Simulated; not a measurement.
```cif
data_w
_symmetry_space_group_name_H-M 'P 1'
_symmetry_Int_Tables_number 1
_cell_length_a 16.3100
_cell_length_b 16.3100
_cell_length_c 3.1023
_cell_angle_alpha 90.000
_cell_angle_beta 90.000
_cell_angle_gamma 90.000
_cell_volume 825.26
loop_
_atom_site_label
_atom_site_type_symbol
_atom_site_fract_x
_atom_site_fract_y
_atom_site_fract_z
_atom_site_occupancy
W1 W 0.21653 0.29983 0.00000 1
W2 W 0.21376 0.50000 0.00000 1
W3 W 0.21653 0.70017 0.00000 1
W4 W 0.40349 0.30275 0.00000 1
W5 W 0.40353 0.50000 0.00000 1
W6 W 0.40349 0.69725 0.00000 1
W7 W 0.59651 0.30275 0.00000 1
W8 W 0.59647 0.50000 0.00000 1
W9 W 0.59651 0.69725 0.00000 1
W10 W 0.78347 0.29983 0.00000 1
W11 W 0.78624 0.50000 0.00000 1
W12 W 0.78347 0.70017 0.00000 1
W13 W 0.29983 0.21653 0.50000 1
W14 W 0.30275 0.40349 0.50000 1
W15 W 0.30275 0.59651 0.50000 1
W16 W 0.29983 0.78347 0.50000 1
W17 W 0.50000 0.21376 0.50000 1
W18 W 0.50000 0.40353 0.50000 1
W19 W 0.50000 0.59647 0.50000 1
W20 W 0.50000 0.78624 0.50000 1
W21 W 0.70017 0.21653 0.50000 1
W22 W 0.69725 0.40349 0.50000 1
W23 W 0.69725 0.59651 0.50000 1
W24 W 0.70017 0.78347 0.50000 1
_calc_subject 'The perfect W wire along [100], 24 atoms a period'
_calc_method 'DFT PBE, plane waves, PAW; relaxation of a wire's period; PAW set soft_1 (and 1 further level or step)'
_calc_program 'unnamed code'
_calc_settings_of_one_run 'cutoff 420 eV, 1×1×26 k-mesh, Fermi-Dirac occupations, smearing width 0.05 eV, PAW set soft 1'
_calc_cost '2 runs, 7.4 min in all on 4 threads of Intel Xeon Platinum 8488C (Sapphire Rapids), shared host (the runs of this entry)'
_calc_notes 'Values taken over the cell’s volume include its vacuum. Spin-orbit coupling is left out. Spin-orbit coupling is left out, which matters for the bands of heavy atoms.'
_calc_cell_length_pbe '3.102 Å'
_calc_ballistic_conductance_by_band_crossings_a_lower_bound_pbe '15 G₀'
```

[Logs are printed without paths, hosts, clocks, repeated set-up lines and the standing remarks that a program may print on its own settings, such as how far it seeks lower states.]

[Hosts, paths, dates, database ids (printed as entryN), source tags and the programs' standing remarks are cut or masked in the printed files.]
